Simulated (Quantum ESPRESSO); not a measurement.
# Band extrema and thermoelectric coefficients of ZnH2 (invented, CdI2 type)

How do electrons and holes move in ZnH2 (invented, CdI2 type)? Find the band edges, their curvature and the transport coefficients against doping.

Calculated with Quantum ESPRESSO 7.5; DFT PBEsol, scalar-relativistic, plane waves, GBRV ultrasoft pseudopotentials.

### Step 1. The structure

The structure is trigonal, space group P-3m1 (No. 164). Conventional cell: a = 3.026 Å, b = 3.026 Å, c = 5.371 Å, α = 90.00°, β = 90.00°, γ = 120.00°. Zn has 6 H at 2.14 Å nearest. Nearest to H lie 3 Zn at 2.14 Å. Farther neighbours are not listed.

### Step 2. A first look on a coarse mesh

A coarse mesh with broad smearing shows cheaply whether there is a gap and how far the cell is from rest. The later settings follow from it.

Input file probe.in:

```
 &control
    calculation='scf',
    prefix='x',
    outdir='./tmp',
    pseudo_dir='./pseudo',
    tprnfor=.true.,
    tstress=.true.,
    verbosity='high',
 /
 &system
    ibrav=0,
    nat=3,
    ntyp=2,
    ecutwfc=45.0,
    ecutrho=270.0,
    occupations='smearing',
    smearing='gaussian',
    degauss=0.01,
 /
 &electrons
    conv_thr=1.0d-07,
    mixing_beta=0.7,
    electron_maxstep=100,
 /
ATOMIC_SPECIES
 Zn     65.3800  Zn.upf
 H       1.0080  H.upf
CELL_PARAMETERS angstrom
     3.026417123    0.000000000    0.000000000
    -1.513208562    2.620954111    0.000000000
     0.000000000    0.000000000    5.371060000
ATOMIC_POSITIONS crystal
 Zn     0.000000000   0.000000000   0.000000000
 H      0.333333333   0.666666667   0.230035000
 H      0.666666667   0.333333333   0.769965000
K_POINTS automatic
 6 6 4 0 0 0
```

Command:

```bash
OMP_NUM_THREADS=1 mpirun -n 4 pw.x -nk 4 -in probe.in > probe.out
```

What it wrote:

```text
Program PWSCF v.7.5

     This program is part of the open-source Quantum ESPRESSO suite
     for quantum simulation of materials; please cite
         "P. Giannozzi et al., J. Phys.:Condens. Matter 21 395502 (2009);
         "P. Giannozzi et al., J. Phys.:Condens. Matter 29 465901 (2017);
         "P. Giannozzi et al., J. Chem. Phys. 152 154105 (2020);
     in publications or presentations arising from this work. More details at

     Message from routine setup:
     using ibrav=0 with symmetry is DISCOURAGED, use correct ibrav instead

     G-vector sticks info
     --------------------
     sticks:   dense  smooth     PW     G-vecs:    dense   smooth      PW
     Sum         595     409    121                21443    11695    2029

     Using Slab Decomposition

     bravais-lattice index     =            0
     lattice parameter (alat)  =       5.7191  a.u.
     unit-cell volume          =     287.5046 (a.u.)^3
     number of atoms/cell      =            3
     number of atomic types    =            2
     number of electrons       =        22.00
     number of Kohn-Sham states=           15
     kinetic-energy cutoff     =      45.0000  Ry
     charge density cutoff     =     270.0000  Ry
     scf convergence threshold =      1.0E-07
     mixing beta               =       0.7000
     number of iterations used =            8  plain     mixing
     Exchange-correlation= SLA  PW   PSX  PSC
                           (   1   4  10   8   0   0   0)

     celldm(1)=   5.719100  celldm(2)=   0.000000  celldm(3)=   0.000000
     celldm(4)=   0.000000  celldm(5)=   0.000000  celldm(6)=   0.000000

     crystal axes: (cart. coord. in units of alat)
               a(1) = (   1.000000   0.000000   0.000000 )
               a(2) = (  -0.500000   0.866025   0.000000 )
               a(3) = (   0.000000   0.000000   1.774726 )

     reciprocal axes: (cart. coord. in units 2 pi/alat)
               b(1) = (  1.000000  0.577350 -0.000000 )
               b(2) = (  0.000000  1.154701  0.000000 )
               b(3) = (  0.000000 -0.000000  0.563467 )

     PseudoPot. # 1 for Zn read from file:
     ./pseudo/Zn.upf
     Pseudo is Ultrasoft, Zval = 20.0
     Using radial grid of  943 points,  6 beta functions with:
                l(1) =   0
                l(2) =   0
                l(3) =   1
                l(4) =   1
                l(5) =   2
                l(6) =   2
     Q(r) pseudized with  8 coefficients,  rinner =    1.100   1.100   1.100
                                                       1.100   1.100

     PseudoPot. # 2 for H  read from file:
     ./pseudo/H.upf
     Pseudo is Ultrasoft, Zval =  1.0
     Using radial grid of  615 points,  2 beta functions with:
                l(1) =   0
                l(2) =   0
     Q(r) pseudized with  8 coefficients,  rinner =    0.700

     atomic species   valence    mass     pseudopotential
     Zn               20.00    65.38000     Zn( 1.00)
     H                 1.00     1.00800     H ( 1.00)

     12 Sym. Ops., with inversion, found

                                    s                        frac. trans.

      isym =  1     identity

 cryst.   s( 1) = (     1          0          0      )
                  (     0          1          0      )
                  (     0          0          1      )

 cart.    s( 1) = (  1.0000000 -0.0000000  0.0000000 )
                  (  0.0000000  1.0000000  0.0000000 )
                  (  0.0000000  0.0000000  1.0000000 )

      isym =  2     180 deg rotation - cart. axis [1,0,0]

 cryst.   s( 2) = (     1          0          0      )
                  (    -1         -1          0      )
                  (     0          0         -1      )

 cart.    s( 2) = (  1.0000000  0.0000000  0.0000000 )
                  (  0.0000000 -1.0000000  0.0000000 )
                  (  0.0000000  0.0000000 -1.0000000 )

      isym =  3     120 deg rotation - cryst. axis [0,0,1]

 cryst.   s( 3) = (     0          1          0      )
                  (    -1         -1          0      )
                  (     0          0          1      )

 cart.    s( 3) = ( -0.5000000 -0.8660254  0.0000000 )
                  (  0.8660254 -0.5000000  0.0000000 )
                  (  0.0000000  0.0000000  1.0000000 )

      isym =  4     120 deg rotation - cryst. axis [0,0,-1]

 cryst.   s( 4) = (    -1         -1          0      )
                  (     1          0          0      )
                  (     0          0          1      )

 cart.    s( 4) = ( -0.5000000  0.8660254  0.0000000 )
                  ( -0.8660254 -0.5000000  0.0000000 )
                  (  0.0000000  0.0000000  1.0000000 )

      isym =  5     180 deg rotation - cryst. axis [0,1,0]

 cryst.   s( 5) = (    -1         -1          0      )
[...]
cart.    s( 5) = ( -0.5000000 -0.8660254  0.0000000 )
[...]
isym =  6     180 deg rotation - cryst. axis [1,1,0]

 cryst.   s( 6) = (     0          1          0      )
[...]
cart.    s( 6) = ( -0.5000000  0.8660254  0.0000000 )
[...]
isym =  7     inversion

 cryst.   s( 7) = (    -1          0          0      )
[...]
cart.    s( 7) = ( -1.0000000  0.0000000  0.0000000 )
[...]
isym =  8     inv. 180 deg rotation - cart. axis [1,0,0]

 cryst.   s( 8) = (    -1          0          0      )
[...]
cart.    s( 8) = ( -1.0000000 -0.0000000  0.0000000 )
[...]
isym =  9     inv. 120 deg rotation - cryst. axis [0,0,1]

 cryst.   s( 9) = (     0         -1          0      )
[...]
cart.    s( 9) = (  0.5000000  0.8660254  0.0000000 )
[...]
isym = 10     inv. 120 deg rotation - cryst. axis [0,0,-1]

 cryst.   s(10) = (     1          1          0      )
[...]
cart.    s(10) = (  0.5000000 -0.8660254  0.0000000 )
[...]
isym = 11     inv. 180 deg rotation - cryst. axis [0,1,0]

 cryst.   s(11) = (     1          1          0      )
                  (     0         -1          0      )
                  (     0          0          1      )

 cart.    s(11) = (  0.5000000  0.8660254  0.0000000 )
                  (  0.8660254 -0.5000000  0.0000000 )
                  (  0.0000000  0.0000000  1.0000000 )

      isym = 12     inv. 180 deg rotation - cryst. axis [1,1,0]

 cryst.   s(12) = (     0         -1          0      )
                  (    -1          0          0      )
                  (     0          0          1      )

[...]
k = 0.0000-0.5774-0.2817 (  1476 PWs)   bands (ev):

[...]
occupation numbers
[...]
k = 0.1667 0.2887 0.0000 (  1470 PWs)   bands (ev):

[...]
occupation numbers
[...]
k = 0.1667 0.2887 0.1409 (  1465 PWs)   bands (ev):

[...]
occupation numbers
[...]
k = 0.1667 0.2887-0.2817 (  1456 PWs)   bands (ev):

[...]
occupation numbers
[...]
k = 0.1667 0.4811 0.0000 (  1457 PWs)   bands (ev):

[...]
occupation numbers
[...]
k = 0.1667 0.4811 0.1409 (  1474 PWs)   bands (ev):

[...]
occupation numbers
[...]
k = 0.1667 0.4811-0.2817 (  1474 PWs)   bands (ev):

[...]
occupation numbers
[...]
k = 0.3333 0.5774 0.0000 (  1452 PWs)   bands (ev):

[...]
occupation numbers
[...]
k = 0.3333 0.5774 0.1409 (  1479 PWs)   bands (ev):

[...]
occupation numbers
[...]
k = 0.3333 0.5774-0.2817 (  1506 PWs)   bands (ev):

  -123.0971 -77.4331 -77.4252 -77.4252  -4.6042  -4.6042  -4.3744  -4.3744
    -4.2243   0.7722   0.7722   3.1064   6.7611   6.7611   7.4520

     occupation numbers
     1.0000   1.0000   1.0000   1.0000   1.0000   1.0000   1.0000   1.0000
     1.0000   1.0000   1.0000   0.0000   0.0000   0.0000   0.0000

          k = 0.0000 0.1925-0.1409 (  1453 PWs)   bands (ev):

  -123.0973 -77.4332 -77.4226 -77.4217  -5.2118  -4.5047  -4.3452  -4.3418
    -4.2302  -4.2121  -0.7815   6.2525   9.9035  11.7269  13.6973

     occupation numbers
     1.0000   1.0000   1.0000   1.0000   1.0000   1.0000   1.0000   1.0000
     1.0000   1.0000   1.0000   0.0000   0.0000   0.0000   0.0000

          k = 0.0000 0.3849-0.1409 (  1460 PWs)   bands (ev):

  -123.0972 -77.4330 -77.4252 -77.4224  -4.8625  -4.5342  -4.2829  -4.2466
    -4.1505  -3.1222   0.6916   5.4003   6.7869   9.8352  11.9337

     occupation numbers
     1.0000   1.0000   1.0000   1.0000   1.0000   1.0000   1.0000   1.0000
     1.0000   1.0000   1.0000   0.0000   0.0000   0.0000   0.0000

          k =-0.1667 0.4811-0.1409 (  1474 PWs)   bands (ev):

  -123.0971 -77.4330 -77.4259 -77.4234  -4.8058  -4.5192  -4.3660  -4.2693
    -4.1768  -1.4294   1.2160   4.2466   6.1080   8.5466   9.8663

     occupation numbers
     1.0000   1.0000   1.0000   1.0000   1.0000   1.0000   1.0000   1.0000
     1.0000   1.0000   1.0000   0.0000   0.0000   0.0000   0.0000

     the Fermi energy is     1.9528 ev

!    total energy              =    -463.42407199 Ry
     estimated scf accuracy    <       0.00000006 Ry
     smearing contrib. (-TS)   =      -0.00000000 Ry
     internal energy E=F+TS    =    -463.42407199 Ry

     The total energy is F=E-TS. E is the sum of the following terms:
     one-electron contribution =    -542.55046544 Ry
     hartree contribution      =     271.50686885 Ry
     xc contribution           =     -42.85692883 Ry
     ewald contribution        =    -149.52354657 Ry

     convergence has been achieved in   6 iterations

     Forces acting on atoms (cartesian axes, Ry/au):

     atom    1 type  1   force =     0.00000000   -0.00000000    0.00000000
     atom    2 type  2   force =     0.00000000   -0.00000000   -0.04660703
     atom    3 type  2   force =     0.00000000    0.00000000    0.04660703
     The non-local contrib.  to forces
     atom    1 type  1   force =     0.00000000    0.00000000    0.00000000
     atom    2 type  2   force =    -0.00000000    0.00000000   -0.02894620
     atom    3 type  2   force =     0.00000000    0.00000000    0.02894620
     The ionic contribution  to forces
     atom    1 type  1   force =    -0.00000000   -0.00000000   -0.00000000
     atom    2 type  2   force =     0.00000000   -0.00000000    3.67896314
     atom    3 type  2   force =    -0.00000000    0.00000000   -3.67896314
     The local contribution  to forces
     atom    1 type  1   force =    -0.00000000   -0.00000000    0.00000000
     atom    2 type  2   force =     0.00000000   -0.00000000   -3.69662585
     atom    3 type  2   force =    -0.00000000    0.00000000    3.69662585
     The core correction contribution to forces
     atom    1 type  1   force =     0.00000000    0.00000000    0.00000000
     atom    2 type  2   force =     0.00000000    0.00000000    0.00000000
     atom    3 type  2   force =     0.00000000    0.00000000    0.00000000
     The Hubbard contrib.    to forces
     atom    1 type  1   force =     0.00000000    0.00000000    0.00000000
     atom    2 type  2   force =     0.00000000    0.00000000    0.00000000
     atom    3 type  2   force =     0.00000000    0.00000000    0.00000000
     The SCF correction term to forces
     atom    1 type  1   force =     0.00000000   -0.00000000   -0.00000000
     atom    2 type  2   force =    -0.00000000    0.00000000    0.00000188
     atom    3 type  2   force =     0.00000000   -0.00000000   -0.00000188

     Total force =     0.065912     Total SCF correction =     0.000003

     Computing stress (Cartesian axis) and pressure

          total   stress  (Ry/bohr**3)                   (kbar)     P=     -133.75
  -0.00094365  -0.00000000   0.00000000         -138.82       -0.00        0.00
  -0.00000000  -0.00094365  -0.00000000           -0.00     -138.82       -0.00
   0.00000000  -0.00000000  -0.00084040            0.00       -0.00     -123.63

     kinetic stress (kbar)  14191.90      0.00      0.00
                                0.00  14191.90      0.00
                                0.00      0.00  14282.83

     local   stress (kbar) -76348.07      0.00     -0.00
                                0.00 -76348.07      0.00
                               -0.00      0.00  73141.99

     nonloc. stress (kbar)  -1639.26     -0.00      0.00
                               -0.00  -1639.26      0.00
                                0.00      0.00  -1653.99

     hartree stress (kbar)  69517.72     -0.00     -0.00
                               -0.00  69517.72     -0.00
                               -0.00     -0.00   -115.79

     exc-cor stress (kbar)  -6996.45     -0.00     -0.00
                               -0.00  -6996.45     -0.00
                               -0.00     -0.00  -7002.51

     corecor stress (kbar)      0.00      0.00      0.00
                                0.00      0.00      0.00
                                0.00      0.00      0.00

     ewald   stress (kbar)   1135.35     -0.00      0.00
                               -0.00   1135.35     -0.00
                                0.00     -0.00 -78776.15

     hubbard stress (kbar)      0.00      0.00      0.00
                                0.00      0.00      0.00
                                0.00      0.00      0.00

     DFT-D   stress (kbar)      0.00      0.00      0.00
[...]
XDM     stress (kbar)      0.00      0.00      0.00
[...]
dft-nl  stress (kbar)      0.00      0.00      0.00
                                0.00      0.00      0.00
                                0.00      0.00      0.00

     TS-vdW  stress (kbar)      0.00      0.00      0.00
                                0.00      0.00      0.00
                                0.00      0.00      0.00

     MDB     stress (kbar)      0.00      0.00      0.00
                                0.00      0.00      0.00
                                0.00      0.00      0.00

     3D-RISM stress (kbar)      0.00      0.00      0.00
                                0.00      0.00      0.00
                                0.00      0.00      0.00

     Writing all to output data dir ./tmp/x.save/ :
     XML data file, charge density, pseudopotentials, collected wavefunctions

   JOB DONE.
```

It took 2.5 s on 4 MPI ranks of Arm Neoverse V1, shared host; peak memory 0.08 GiB.

A gap read on the k-mesh alone can miss the band edges.

Numbers from this step:

| Item | Value |
| --- | --- |
| free energy | -6305.2057 eV |
| energy per atom | -2101.7352 eV |
| volume per atom | 14.20 Å³ |
| pressure | -13.38 GPa |
| gap on the ground-state mesh | 1.666 eV |

Force by atom:

```csv
atom,x (eV/Å),y (eV/Å),z (eV/Å),size
Zn1,0.00,0.00,0.00,0.00
H2,0.00,0.00,-1.20,1.20
H3,0.00,0.00,1.20,1.20
```

The cell starts stretched (-13.4 GPa), and the mesh shows a gap of 1.67 eV.

(Part 1 of 6 ends here.)

[Launcher and loader lines and one remark on files are left out of these logs.]

[Logs are printed without paths, hosts, clocks, repeated set-up lines and the standing remarks that a program may print on its own settings, such as how far it seeks lower states.]

[Hosts, paths, dates, database ids (printed as entryN), source tags and the programs' standing remarks are cut or masked in the printed files.]
